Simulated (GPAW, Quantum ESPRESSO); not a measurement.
# Cu K-edge XANES of Cu (Copper, Fm-3m)

Do two independent programs agree on the Cu K edge of Cu (Copper, Fm-3m)? The same cell and functional are run with XSpectra and with GPAW.

Calculated with Quantum ESPRESSO 7.5; core-hole supercells, plane-wave PAW PBE (first program; GPAW 26.7.0 follows as the second).

## Step 1: Starting point

Symmetry: Fm-3m, No. 225, cubic system. Conventional cell: a = 3.615 Å, b = 3.615 Å, c = 3.615 Å, α = 90.00°, β = 90.00°, γ = 90.00°. Nearest to Cu lie 12 Cu at 2.56 Å.

## Step 2: The field without a hole (Quantum ESPRESSO)

The ground state comes first: it tells whether the system has a gap, which decides how the excited electron is treated.

Input file scf.in:

```
&control
   calculation='scf', prefix='x', pseudo_dir='../pp', outdir='tmp', tprnfor=.true.
/
&system
   ibrav=0, nat=1, ntyp=1, nbnd=10
   ecutwfc=60, ecutrho=340
   occupations='smearing', smearing='mv', degauss=0.015
/
&electrons
   conv_thr=1.0e-08, electron_maxstep=120
   mixing_beta=0.5
/
ATOMIC_SPECIES
Cu3 1.0 Cu.pbe-dn-kjpaw.UPF
CELL_PARAMETERS angstrom
  0.00000000 1.80750000 1.80750000
  1.80750000 0.00000000 1.80750000
  1.80750000 1.80750000 0.00000000
ATOMIC_POSITIONS crystal
Cu3  0.00000000 0.00000000 0.00000000
K_POINTS automatic
13 13 13 0 0 0
```

Input file Cu.pbe-dn-kjpaw.ld1.in:

```
&input
   title='Cu', zed=29., rel=1, iswitch=3, dft='PBE',
   config='[Ar] 4s1.5 4p0 3d9.5'
/
&inputp
   file_pseudopw='Cu.pbe-dn-kjpaw.UPF', author='',
   lpaw=.true.,
   pseudotype=3,
   lloc=-1,
   rcloc=1.9,
   which_augfun='PSQ',
   rmatch_augfun_nc=.true.,
   nlcc=.true.,
   new_core_ps=.true.,
   rcore=1.0,
   tm=.true.,
   lgipaw_reconstruction=.true., use_paw_as_gipaw=.true.
/
6
4S  1  0  1.50  0.00  1.30  2.10  0.0
4S  1  0  0.00  6.10  1.30  2.10  0.0
4P  2  1  0.00  0.00  1.30  2.10  0.0
4P  2  1  0.00  6.30  1.30  2.10  0.0
3D  3  2  9.50  0.00  1.30  1.80  0.0
3D  3  2  0.00 -0.20  1.30  1.80  0.0
```

Command:

```console
OMP_NUM_THREADS=1 mpirun --oversubscribe --bind-to none -np 4 pw.x -nk 4 -in scf.in > scf.out
```

The log of the run:

```text
     [... banner and references ...]
using ibrav=0 with symmetry is DISCOURAGED, use correct ibrav instead

     G-vector sticks info
     --------------------

     Using Slab Decomposition

     bravais-lattice index     =            0
     lattice parameter (alat)  =       4.8305  a.u.
     unit-cell volume          =      79.7006 (a.u.)^3
     number of atoms/cell      =            1
     number of atomic types    =            1
     number of electrons       =        11.00
     number of Kohn-Sham states=           10
     kinetic-energy cutoff     =      60.0000  Ry
     charge density cutoff     =     340.0000  Ry
     scf convergence threshold =      1.0E-08
     mixing beta               =       0.5000
     number of iterations used =            8  plain     mixing
     Exchange-correlation= SLA  PW   PBX  PBC
                           (   1   4   3   4   0   0   0)

     celldm(1)=   4.830501  celldm(2)=   0.000000  celldm(3)=   0.000000
     celldm(4)=   0.000000  celldm(5)=   0.000000  celldm(6)=   0.000000

     crystal axes: (cart. coord. in units of alat)
               a(1) = (   0.000000   0.707107   0.707107 )
               a(2) = (   0.707107   0.000000   0.707107 )
               a(3) = (   0.707107   0.707107   0.000000 )

     reciprocal axes: (cart. coord. in units 2 pi/alat)
               b(1) = ( -0.707107  0.707107  0.707107 )
               b(2) = (  0.707107 -0.707107  0.707107 )
               b(3) = (  0.707107  0.707107 -0.707107 )

     PseudoPot. #1 for Cu:     Pseudo is Projector augmented-wave + core cor, Zval = 11.0

     atomic species   valence    mass     pseudopotential
     Cu3              11.00     1.00000     Cu( 1.00)

     48 Sym. Ops., with inversion, found

   Cartesian axes

     site n.     atom                  positions (alat units)
         1        Cu3    tau(   1) = (   0.0000000   0.0000000   0.0000000  )

     number of k points=    84  Marzari-Vanderbilt smearing, width (Ry)=  0.0150
                       cart. coord. in units 2pi/alat
        k(    1) = (   0.0000000   0.0000000   0.0000000), wk =   0.0009103
        k(    2) = (   0.0543928   0.0543928  -0.0543928), wk =   0.0072827
        k(    3) = (   0.1087857   0.1087857  -0.1087857), wk =   0.0072827
        k(    4) = (   0.1631785   0.1631785  -0.1631785), wk =   0.0072827
        k(    5) = (   0.2175713   0.2175713  -0.2175713), wk =   0.0072827
[...]
k(   82) = (  -0.0543928  -0.4895355   0.7071068), wk =   0.0218480
        k(   83) = (   0.0000000  -0.4351426   0.6527140), wk =   0.0218480
        k(   84) = (  -0.0543928  -0.3807498   0.7071068), wk =   0.0218480

     Dense  grid:     8393 G-vectors     FFT dimensions: (  30,  30,  30)

     Smooth grid:     5029 G-vectors     FFT dimensions: (  24,  24,  24)

     Initial potential from superposition of free atoms

     starting charge      10.9998, renormalised to      11.0000
     Starting wfcs are    9 randomized atomic wfcs +    1 random wfcs
     Checking if some PAW data can be deallocated...

     per-process dynamical memory:    14.9 Mb

     Self-consistent Calculation

     iteration #  1     ecut=    60.00 Ry     beta= 0.50
     Davidson diagonalization with overlap
     ethr =  1.00E-02,  avg # of iterations =  4.1

     Threshold (ethr) on eigenvalues was too large:
     Diagonalizing with lowered threshold

     Davidson diagonalization with overlap
     ethr =  5.71E-04,  avg # of iterations =  1.2

     total energy              =    -213.06831411 Ry
     estimated scf accuracy    <       0.06265658 Ry

     iteration #  2     ecut=    60.00 Ry     beta= 0.50
     Davidson diagonalization with overlap
     ethr =  5.70E-04,  avg # of iterations =  2.1

     total energy              =    -213.08451690 Ry
     estimated scf accuracy    <       0.07890752 Ry

     iteration #  3     ecut=    60.00 Ry     beta= 0.50
[...]
ethr =  1.38E-09,  avg # of iterations =  1.0

     total energy              =    -213.09690316 Ry
     estimated scf accuracy    <       0.00000002 Ry

     iteration #  8     ecut=    60.00 Ry     beta= 0.50
     Davidson diagonalization with overlap
     ethr =  2.10E-10,  avg # of iterations =  1.1

     End of self-consistent calculation

          k = 0.0000 0.0000 0.0000 (   609 PWs)   bands (ev):

     3.2623   9.6564   9.6564   9.6564  10.4872  10.4872  35.5722  37.9675
    37.9675  37.9675

          k = 0.0544 0.0544-0.0544 (   621 PWs)   bands (ev):

     3.4773   9.6109   9.6967   9.6967  10.4719  10.4719  33.9369  36.3715
    37.3078  37.3078

          k = 0.1088 0.1088-0.1088 (   613 PWs)   bands (ev):

     4.1079   9.4995   9.7837   9.7837  10.4576  10.4576  29.9888  35.9786
    36.3536  36.3536

          k = 0.1632 0.1632-0.1632 (   616 PWs)   bands (ev):

     5.0970   9.4017   9.8208   9.8208  10.5321  10.5321  26.0453  35.5034
    35.6012  35.6012

          k = 0.2176 0.2176-0.2176 (   613 PWs)   bands (ev):

     6.2733   9.4981   9.7653   9.7653  10.7185  10.7185  22.3900  34.8871
    35.1015  35.1015

          k = 0.2720 0.2720-0.2720 (   613 PWs)   bands (ev):

[...]
k = 0.1088-0.0000 0.0000 (   617 PWs)   bands (ev):

[...]
k =-0.2720-0.3807 0.3807 (   624 PWs)   bands (ev):

[...]
k =-0.2176-0.3264 0.3264 (   618 PWs)   bands (ev):

[...]
k =-0.1632-0.2720 0.2720 (   618 PWs)   bands (ev):

[...]
k =-0.1088-0.2176 0.2176 (   622 PWs)   bands (ev):

[...]
k =-0.0544-0.1632 0.1632 (   618 PWs)   bands (ev):

[...]
k = 0.0000-0.1088 0.1088 (   618 PWs)   bands (ev):

[...]
k = 0.2176-0.0000 0.0000 (   621 PWs)   bands (ev):

[...]
k = 0.0000-0.2176 0.2176 (   618 PWs)   bands (ev):

[...]
k = 0.3264-0.0000 0.0000 (   632 PWs)   bands (ev):

[...]
k = 0.2176 0.1088 0.0000 (   620 PWs)   bands (ev):

[...]
k = 0.3264 0.1088 0.0000 (   619 PWs)   bands (ev):

[...]
k = 0.3807 0.1632-0.0544 (   624 PWs)   bands (ev):

[...]
k = 0.4351 0.2176-0.1088 (   625 PWs)   bands (ev):

[...]
k = 0.4351 0.1088 0.0000 (   628 PWs)   bands (ev):

[...]
k = 0.4895 0.1632-0.0544 (   627 PWs)   bands (ev):

[...]
k = 0.5439 0.1088 0.0000 (   627 PWs)   bands (ev):

[...]
k = 0.0000-0.5439 0.6527 (   630 PWs)   bands (ev):

[...]
k = 0.4351 0.2176 0.0000 (   626 PWs)   bands (ev):

[...]
k =-0.0544-0.3807 0.5983 (   630 PWs)   bands (ev):

[...]
k = 0.0000-0.3264 0.5439 (   637 PWs)   bands (ev):

[...]
k =-0.0544-0.4895 0.7071 (   630 PWs)   bands (ev):

     8.2480   8.5916   9.9230  10.6925  11.1751  15.7938  20.9516  21.8313
    23.0054  35.7655

          k = 0.0000-0.4351 0.6527 (   627 PWs)   bands (ev):

     8.4327   8.7621   9.6015  10.5388  11.1733  17.4132  19.4902  20.6163
    23.2819  36.9352

          k =-0.0544-0.3807 0.7071 (   630 PWs)   bands (ev):

     8.5349   9.0093   9.2502  10.4596  11.1743  17.5315  19.4936  21.4656
    21.9502  39.9742

     the Fermi energy is    12.8339 ev

!    total energy              =    -213.09690316 Ry
     total all-electron energy =     -3309.976669 Ry
     estimated scf accuracy    <          2.5E-11 Ry
     smearing contrib. (-TS)   =      -0.00013896 Ry
     internal energy E=F+TS    =    -213.09676420 Ry

     The total energy is F=E-TS. E is the sum of the following terms:
     one-electron contribution =     -28.03713934 Ry
     hartree contribution      =      30.62387725 Ry
     xc contribution           =     -44.62777697 Ry
     ewald contribution        =     -81.20905878 Ry
     one-center paw contrib.   =     -89.84666636 Ry

     convergence has been achieved in   8 iterations

     Forces acting on atoms (cartesian axes, Ry/au):

     atom    1 type  1   force =     0.00000000    0.00000000    0.00000000

     Total force =     0.000000     Total SCF correction =     0.000000

     XML data file, charge density, pseudopotentials, collected wavefunctions

=------------------------------------------------------------------------------=
   JOB DONE.
=------------------------------------------------------------------------------=
```

Run time: 2.6 s. Hardware: 4 MPI ranks of Arm Neoverse V2, shared host; peak memory 0.06 GiB; 10 s of CPU time.

Absorbing atoms carry a label of their own (element plus a letter or digit), as the spectrum program needs them as separate species.

The mesh shows no gap, so the system is treated as a metal and the core electron is put at the Fermi level (neutral cell).

## Step 3: Spectrum without a core hole, Cu atom 1 (Quantum ESPRESSO)

This cheap baseline ignores the attraction of the hole: it shows the absorber's empty states as they are in the ground state.

The absorber has 12 Cu at 2.56 Å (cuboctahedral, site symmetry m-3m).

Input file xspectra.in:

```
&input_xspectra
   calculation='xanes_dipole', edge='K'
   prefix='x', outdir='tmp', xiabs=1, xe0=12.8339
   xonly_plot=.false., x_save_file='xanes.sav'
   xniter=3000, xcheck_conv=20, xerror=0.005
   xcoordcrys=.false., xepsilon(1)=1, xepsilon(2)=0, xepsilon(3)=0
/
&plot
   xnepoint=212, xemin=-10, xemax=45, terminator=.true., cut_occ_states=.true.
   xgamma=0.78
/
&pseudos
   filecore='../Cu.wfc'
/
&cut_occ
   cut_desmooth=0.1, cut_stepl=0.05, cut_stepu=0.05, cut_ierror=1e-5
/
11 11 11 0 0 0
```

Command:

```console
OMP_NUM_THREADS=1 mpirun --oversubscribe --bind-to none -np 4 xspectra.x -nk 4 -in xspectra.in > xspectra.out
```

The log of the run:

```text
     [... banner and references ...]
Reading input_file

     calculation: xanes_dipole

     xepsilon  [cartesian coordinates]:   1.000000   0.000000   0.000000

     xonly_plot: FALSE
        => complete calculation: Lanczos + spectrum plot

     filecore (core-wavefunction file): ../Cu.wfc

     main plot parameters:
        cut_occ_states: TRUE
        gamma_mode:  constant
        -> using xgamma [eV]:  0.78
        xemin [eV]: -10.00
        xemax [eV]:  45.00
        xnepoint:  212
        xe0 [eV]:  12.833900 (energy zero read in input file)

[...]
Results of STEP 1 successfully written in x_save_file
     x_save_file name:
     ->  xanes.sav
     x_save_file version:  2

     ... End STEP 1 ...

     ... Begin STEP 2 ...

     The spectrum is calculated using the following parameters:
        xe0 [eV]:   12.8339
        the occupied states are elimintate from the spectrum
        xemin [eV]: -10.00
        xemax [eV]:  45.00
        xnepoint:  212
        constant broadening parameter [eV]:    0.780
        Core level energy [eV]:  -8979.
         (from electron binding energy of neutral atoms in X-ray data booklet)

     Cross-section successfully written in xanes.dat

     ... End STEP 2 ...

                                END JOB XSpectra
```

It took 11 s on 4 MPI ranks; peak memory 0.12 GiB.

The Cu K spectrum, Cu atom 1, no core hole (energy from the energy zero of the input (xe0, at the border of filled and empty states); intensity scaled to a mean of 1 over the first 20 eV; the points at xe0, where the cut of filled states can leave a spike, are interpolated):

```csv
E (eV),intensity
-2.0,0.08
-1.0,0.14
0.0,0.32
1.0,0.47
2.0,0.53
3.0,0.52
4.0,0.51
5.0,0.59
6.0,0.67
7.0,0.64
8.0,0.81
9.0,0.89
10.0,1.00
11.0,1.15
12.0,1.37
13.0,1.49
14.0,1.57
15.0,1.52
16.0,1.45
17.0,1.37
18.0,1.31
19.0,1.22
20.0,1.34
21.0,1.52
22.0,1.87
23.0,1.79
24.0,1.64
25.0,1.43
26.0,1.69
27.0,1.55
28.0,1.10
29.0,1.12
30.0,1.38
31.0,1.23
32.0,1.18
```

Main maxima below 30 eV (height): 5.6 eV (0.67), 13.7 eV (1.57), 15.3 eV (1.55), 17.4 eV (1.40), 22.3 eV (1.91) and 26.0 eV (1.69). A K edge sees empty p states on the absorber.

## Step 4: Supercell without a hole, the energy reference (Quantum ESPRESSO)

The photon energy needs a difference of total energies, so the cell and mesh of the coming hole run are first run without a hole.

Input file scf.in:

```
&control
   calculation='scf', prefix='x', pseudo_dir='../pp', outdir='tmp', tprnfor=.true.
/
&system
   ibrav=0, nat=13, ntyp=1, nbnd=89
   ecutwfc=60, ecutrho=340
   occupations='smearing', smearing='mv', degauss=0.015
/
&electrons
   conv_thr=1.3e-07, electron_maxstep=120
   mixing_beta=0.5
/
ATOMIC_SPECIES
Cu 1.0 Cu.pbe-dn-kjpaw.UPF
CELL_PARAMETERS angstrom
  -1.80750000 5.42250000 0.00000000
  5.42250000 0.00000000 1.80750000
  0.00000000 -1.80750000 -5.42250000
ATOMIC_POSITIONS crystal
Cu   0.00000000 0.00000000 0.00000000
Cu   0.38461538 0.46153846 0.15384615
Cu   0.15384615 0.38461538 0.46153846
Cu   0.46153846 0.15384615 0.38461538
Cu   0.76923077 0.92307692 0.30769231
Cu   0.23076923 0.07692308 0.69230769
Cu   0.53846154 0.84615385 0.61538462
Cu   0.07692308 0.69230769 0.23076923
Cu   0.84615385 0.61538462 0.53846154
Cu   0.69230769 0.23076923 0.07692308
Cu   0.30769231 0.76923077 0.92307692
Cu   0.61538462 0.53846154 0.84615385
Cu   0.92307692 0.30769231 0.76923077
K_POINTS automatic
5 5 5 0 0 0
```

Command:

```console
OMP_NUM_THREADS=1 mpirun --oversubscribe --bind-to none -np 4 pw.x -nk 4 -in scf.in > scf.out
```

The log of the run:

```text
     [... banner and references ...]
[banner, memory and clock lines left out]
NOTICE: Bravais lattice has wrong number ( 3) of symmetries - symmetries are disabled
     Found identity + (  0.3846  0.4615  0.1538) symmetry
     This is a supercell, fractional translations are disabled
     using ibrav=0 with symmetry is DISCOURAGED, use correct ibrav instead

     G-vector sticks info

     bravais-lattice index     =            0
[...]
atom    3 type  1   force =     0.00001558   -0.00001897   -0.00000975
[...]
atom   12 type  1   force =    -0.00002780    0.00003244    0.00003206
     atom   13 type  1   force =     0.00000499    0.00000164    0.00003373

     Total force =     0.000201     Total SCF correction =     0.000353
     SCF correction compared to forces is large: reduce conv_thr to get better values

     XML data file, charge density, pseudopotentials, collected wavefunctions
[key lines of the parts left out:]
!    total energy              =   -2770.25833716 Ry
the Fermi energy is    12.6984 ev
convergence has been achieved in  10 iterations
```

The job ended after 5.4 min (4 MPI ranks; peak memory 0.42 GiB).

Reference energy: -585448.829 eV with the cores included.

## Step 5: The atom with a core hole (Quantum ESPRESSO)

The final state has one core electron fewer, so a PAW data set is made for an atom with that hole.

Input file Cu.pbe-dn-kjpaw-1sch.ld1.in:

```
&input
   title='Cu', zed=29., rel=1, iswitch=3, dft='PBE',
   config='1s1 2s2 2p6 3s2 3p6 4s2 4p0 3d10'
/
&inputp
   file_pseudopw='Cu.pbe-dn-kjpaw-1sch.UPF', author='',
   lpaw=.true.,
   pseudotype=3,
   lloc=-1,
   rcloc=1.9,
   which_augfun='PSQ',
   rmatch_augfun_nc=.true.,
   nlcc=.true.,
   new_core_ps=.true.,
   rcore=1.0,
   tm=.true.,
   zval=12,
   lgipaw_reconstruction=.true., use_paw_as_gipaw=.true.
/
6
4S  1  0  2.00  0.00  1.17  2.10  0.0
4S  1  0  0.00  6.10  1.17  2.10  0.0
4P  2  1  0.00  0.00  1.17  2.10  0.0
4P  2  1  0.00  6.30  1.17  2.10  0.0
3D  3  2  10.00  0.00  1.17  1.80  0.0
3D  3  2  0.00  -0.20  1.17  1.80  0.0
```

Command:

```console
ld1.x < Cu.pbe-dn-kjpaw-1sch.ld1.in > Cu.pbe-dn-kjpaw-1sch.ld1.out
```

The log of the run:

```text
     [... banner and references ...]
PAW data will be used for GIPAW calculation
     --------------------------- All-electron run ----------------------------

     Cu
     scalar relativistic calculation

     atomic number is 29.00
     dft =PBE   lsd =0 sic =0 latt =0  beta=0.20 tr2=1.0E-14
     Exchange-correlation= PBE
                           (   1   4   3   4   0   0   0)
     mesh =1199 r(mesh) = 100.25372 a.u. xmin = -7.00 dx = 0.01250
     1 Ry =  13.60569312 eV, c = 137.03599908

     n l     nl                  e(Ry)          e(Ha)          e(eV)
     1 0     1S 1( 1.00)      -675.1085      -337.5543     -9185.3196
     2 0     2S 1( 2.00)       -83.2335       -41.6168     -1132.4499
     2 1     2P 1( 6.00)       -73.6058       -36.8029     -1001.4582
[...]
3 2     3D 1(10.00)        -0.7684        -0.3842       -10.4546

     final scf error:  5.5E-15 reached in  27 iterations

     Etot =   -2647.349550 Ry,   -1323.674775 Ha,  -36019.025565 eV

     Ekin =    2680.087223 Ry,    1340.043612 Ha,   36464.444304 eV
     Encl =   -6545.180104 Ry,   -3272.590052 Ha,  -89051.711925 eV
     Eh   =    1336.334695 Ry,     668.167348 Ha,   18181.759773 eV
     Exc  =    -118.591365 Ry,     -59.295682 Ha,   -1613.517718 eV

     normalization and overlap integrals

     s(1S/1S) =  1.000000  <r> =   0.0516  <r2> =    0.0036  r(max) =   0.0341
     s(1S/2S) = -0.004174
     s(1S/3S) = -0.001549
     s(1S/4S) = -0.000361
     s(2S/2S) =  1.000000  <r> =   0.2293  <r2> =    0.0620  r(max) =   0.1911
[...]
s(2P/2P) =  1.000000  <r> =   0.1989  <r2> =    0.0485  r(max) =   0.1526
     s(2P/3P) = -0.000740
     s(2P/4P) = -0.000101
     s(3S/3S) =  1.000000  <r> =   0.6899  <r2> =    0.5503  r(max) =   0.5961
[...]
Encl =   -6545.180104 Ry,   -3272.590052 Ha,  -89051.711925 eV
     Eh   =    1336.334695 Ry,     668.167348 Ha,   18181.759773 eV
     Exc  =    -118.591365 Ry,     -59.295682 Ha,   -1613.517718 eV

     normalization and overlap integrals

[...]
s(2S/4S) = -0.000209
     s(2P/2P) =  1.000000  <r> =   0.1989  <r2> =    0.0485  r(max) =   0.1526
     s(2P/3P) = -0.000740
     s(2P/4P) = -0.000101
     s(3S/3S) =  1.000000  <r> =   0.6899  <r2> =    0.5503  r(max) =   0.5961
     s(3S/4S) = -0.000122
     s(3P/3P) =  1.000000  <r> =   0.7150  <r2> =    0.6044  r(max) =   0.5961
     s(3P/4P) = -0.000063
     s(4S/4S) =  1.000000  <r> =   2.6944  <r2> =    8.5397  r(max) =   2.1334
     s(4P/4P) =  1.000000  <r> =   4.3150  <r2> =   22.9470  r(max) =   3.0655
     s(3D/3D) =  1.000000  <r> =   0.9065  <r2> =    1.1180  r(max) =   0.5671

     ------------------------ End of All-electron run ------------------------

     ---------------------- Testing the pseudopotential ----------------------

     Cu
     scalar relativistic calculation

     atomic number is 29.00   valence charge is 12.00
     dft = SLA  PW   PBX  PBC   lsd =0 sic =0 latt =0  beta=0.20 tr2=1.0E-14
     mesh =1199 r(mesh) = 100.25372 xmin = -7.00 dx = 0.01250

     n l     nl             e AE (Ry)        e PS (Ry)    De AE-PS (Ry)
     1 0     4S   1( 2.00)       -0.43010       -0.43010        0.00000
     2 1     4P   1( 0.00)       -0.08573       -0.08573        0.00000
     3 2     3D   1(10.00)       -0.76840       -0.76840        0.00001

     eps = 4.8E-15  iter =  4

     Etot =   -2647.349550 Ry,   -1323.674775 Ha,  -36019.025565 eV
     Etotps =  -219.696561 Ry,    -109.848280 Ha,   -2989.123989 eV

     Ekin =     227.976612 Ry,     113.988306 Ha,    3101.779824 eV
     Encl =    -452.291976 Ry,    -226.145988 Ha,   -6153.745827 eV
     Ehrt =     123.210159 Ry,      61.605080 Ha,    1676.359616 eV
     Ecxc =    -118.591356 Ry,     -59.295678 Ha,   -1613.517601 eV
     (Ecc =     -20.665432 Ry,     -10.332716 Ha,    -281.167520 eV)

     ---------------------- End of pseudopotential test ----------------------
```

The job ended after 0.7 s (1 MPI rank; peak memory 0.12 GiB).

Removing the core electron and adding it to the valence shell costs the free atom 9011.2 eV.

(Continued in part 2 of 4.)

[Banner, clock and machine lines of the logs are left out without a mark of their own.]

[Logs are printed without paths, hosts, clocks, repeated set-up lines and the standing remarks that a program may print on its own settings, such as how far it seeks lower states.]

[Hosts, paths, dates, database ids (printed as entryN), source tags and the programs' standing remarks are cut or masked in the printed files.]

[Lists of maxima count a maximum above −3 eV only where it reaches 4 % of the highest in the window and stands out from its surroundings by 2 % of it (1.5 % where it reaches 55 %); shoulders and weaker maxima are passed over, and of the rest the first, up to two pre-edge ones and the few strongest are named.]
